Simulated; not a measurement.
Computed results, one entry a study. Some values are withheld and marked by numbers in brackets.

```json
{"subject": "Lattice dynamics of KF (model cell, started as wurtzite)", "lattice_ang": [[4.4855, -0.0, 0.0], [-2.2427, 3.8846, -0.0], [0.0, -0.0, 5.2753]], "atoms": [["K", 0.3333, 0.6667, 0.9375], ["K", 0.6667, 0.3333, 0.4375], ["F", 0.3333, 0.6667, 0.4375], ["F", 0.6667, 0.3333, 0.9375]], "method": "DFT r2SCAN, scalar-relativistic, plane waves, PAW; PAW set soft_1", "program": "unnamed code", "settings_of_one_run": "cutoff 500 eV, 6×6×4 k-mesh, 3×3×2 q-mesh, fixed occupations, PAW set soft 1", "cost": "5 runs, 16 min in all on 4 threads of Arm Neoverse V1, shared host (the runs of this entry)", "notes": "The structure was built from a prototype and need not be the compound’s stable phase. The program’s warnings: phonon interpolation lacks quadrupole term and structure snapped to symmetry. The relaxed cell left the space group of the starting entry, even within 0.1 Å, so it may not be the phase that the entry, or a measurement on it, describes. The program warns that the interpolation holds no quadrupole term, so branches close to Γ can be off in this crystal. The starting cell was built on a prototype and not taken from a measurement, so the phase need not exist. These are harmonic frequencies at zero temperature: anharmonic shifts, linewidths and thermal expansion are left out.", "results": {"space_group_after_relaxation_within_0p01_a": "P6_3/mmc", "volume_per_atom": "23.0 Å³", "gap_on_the_k_mesh": "5.96 eV", "highest_optical_mode_at_the_zone_centre_no_lo_to_term": "[1]", "top_of_the_zone_centre_spectrum_with_the_field": "321 cm⁻¹", "lowest_optical_zone_centre_mode": "87.3 cm⁻¹", "mean_high_frequency_dielectric_constant": "1.76", "mean_static_dielectric_constant": "4.02", "largest_born_charge_third_of_the_trace": "1.09 e", "lowest_mode_on_the_q_mesh_acoustic_modes_at_gamma_apart": "23.9 cm⁻¹", "highest_frequency_on_the_path_or_at_a_solved_wavevector": "321 cm⁻¹", "zero_point_energy_per_atom": "30.7 meV", "heat_capacity_at_300_k": "23.5 J/(mol atoms K)", "vibrational_entropy_at_300_k": "34.1 J/(mol atoms K)", "debye_temperature_second_moment": "330 K", "imaginary_modes_on_the_3x3x2_q_mesh": "none"}}
```

Fill in the bracketed values.

[1] highest optical mode at the zone centre (no LO-TO term) (KF (model cell, started as wurtzite)): 218 cm⁻¹. Without the field, the optical modes at Γ span 87 to 218 cm⁻¹.

[Logs are printed without paths, hosts, clocks, repeated set-up lines and the standing remarks that a program may print on its own settings, such as how far it seeks lower states.]

[Hosts, paths, dates, database ids (printed as entryN), source tags and the programs' standing remarks are cut or masked in the printed files.]
